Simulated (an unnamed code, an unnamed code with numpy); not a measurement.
## GaAs (3C polytype, cell built by hand): Seebeck coefficient, 900 K against p-type doping, fitted and tested on a withheld row

System: GaAs (3C polytype, cell built by hand), 1 Ga and 1 As in the cell, space group F-43m. Cell as run: a = 4.006, b = 4.006, c = 4.006 Å, angles 60.0, 60.0, 60.0°, 2 atoms. From the study “Band extrema and thermoelectric coefficients of GaAs (3C polytype, cell built by hand)”.

Method: DFT r2SCAN, scalar-relativistic, plane waves, PAW; PAW set soft_1 (unnamed code). Settings shared by all rows: cutoff 500 eV. The valence top is 3-fold degenerate, so holes have several branches whose masses depend on direction. Spin–orbit coupling, left out here, would split a branch off, which lowers the hole density of states and the p-type Seebeck coefficient. Semilocal functionals usually give gaps that are too small, and light masses that are too light along with them. Spin–orbit coupling is left out, which can shift and split bands of the heavier elements. The cell was built by hand with ideal stacking and relaxed free-standing, without a substrate.

Boltzmann transport in rigid bands with a constant relaxation time, without phonon drag. Mean of the diagonal.

The table, with one value held back:

```tsv
p-type doping (cm⁻³)	Seebeck coefficient, 900 K (μV/K)
1.000e17	274.6
1.000e18	652.9
3.000e18	569.3
1.000e19	467.0
3.000e19	?
1.000e20	271.1
3.000e20	182.6
1.000e21	103.2
```

Choose a law, fit it, and give the withheld Seebeck coefficient, 900 K (p-type doping = 3.000e19 cm⁻³).

**Law.** For a non-degenerate semiconductor the Seebeck coefficient moves by (k/e) ln 10 = 198 μV/K for each decade of carriers, a straight line in log10 n. Only rows with |S| over 200 μV/K (a picked bound, near the onset of degeneracy) and past any maximum of |S| are used. In symbols, S = c0 + c1 log10 n, with Seebeck coefficient, 900 K in μV/K.

**Fit.** Least squares on 3 rows: the means are 19.159 for log10 n and 435.8 for the value; the sums about the means are Sxx = 1.19769 and Sxy = -234.52. So c1 = Sxy/Sxx = -195.811 and c0 = 435.8 − c1 × 19.159 = 4187.35.

```tsv
p-type doping (cm⁻³)	log10 n	computed	fit	computed − fit
3.000e18	18.477	569.3	569.35	-0.05
1.000e19	19	467.0	466.94	0.06
1.000e20	20	271.1	271.13	-0.03
```

The slope is -196 μV/K a decade, 99 % of the non-degenerate 198.

**Prediction.** At p-type doping = 3.000e19 cm⁻³, log10 n = 19.477, so the law predicts 373.54 μV/K. The computed value is 373.0 μV/K, 0.54 below the prediction (0.1 % of it). The row lies between fitted rows, so this is an interpolation.

Wall times in the study that this comes from, which may hold more runs than are used here (unnamed code, r2SCAN, GaAs, 2 atoms, cutoff 500 eV), all on 4 threads of Intel Xeon at 2.50GHz (Skylake/Cascade Lake), shared host:

| run | k-mesh | dense mesh | runs | wall time |
| --- | --- | --- | --- | --- |
| SCF | 6×6×6 | – | 1 | 3.2 s |
| cell relaxation | 8×8×8 | – | 2 | 7.3 to 16 s each |
| SCF, dense-mesh levels and bands, from a saved state | 8×8×8 | 18×18×18 | 1 | 12 s |
| SCF and states at listed k-points, from a saved state | 8×8×8 | – | 3 | 3.7 to 9.7 s each |

Each time is that of one step. Some steps read the files of earlier runs, which need not all be listed here.

[Launcher and loader lines and one remark on files are left out of these logs.]

[Logs are printed without paths, hosts, clocks, repeated set-up lines and the standing remarks that a program may print on its own settings, such as how far it seeks lower states.]

[Hosts, paths, dates, database ids (printed as entryN), source tags and the programs' standing remarks are cut or masked in the printed files.]
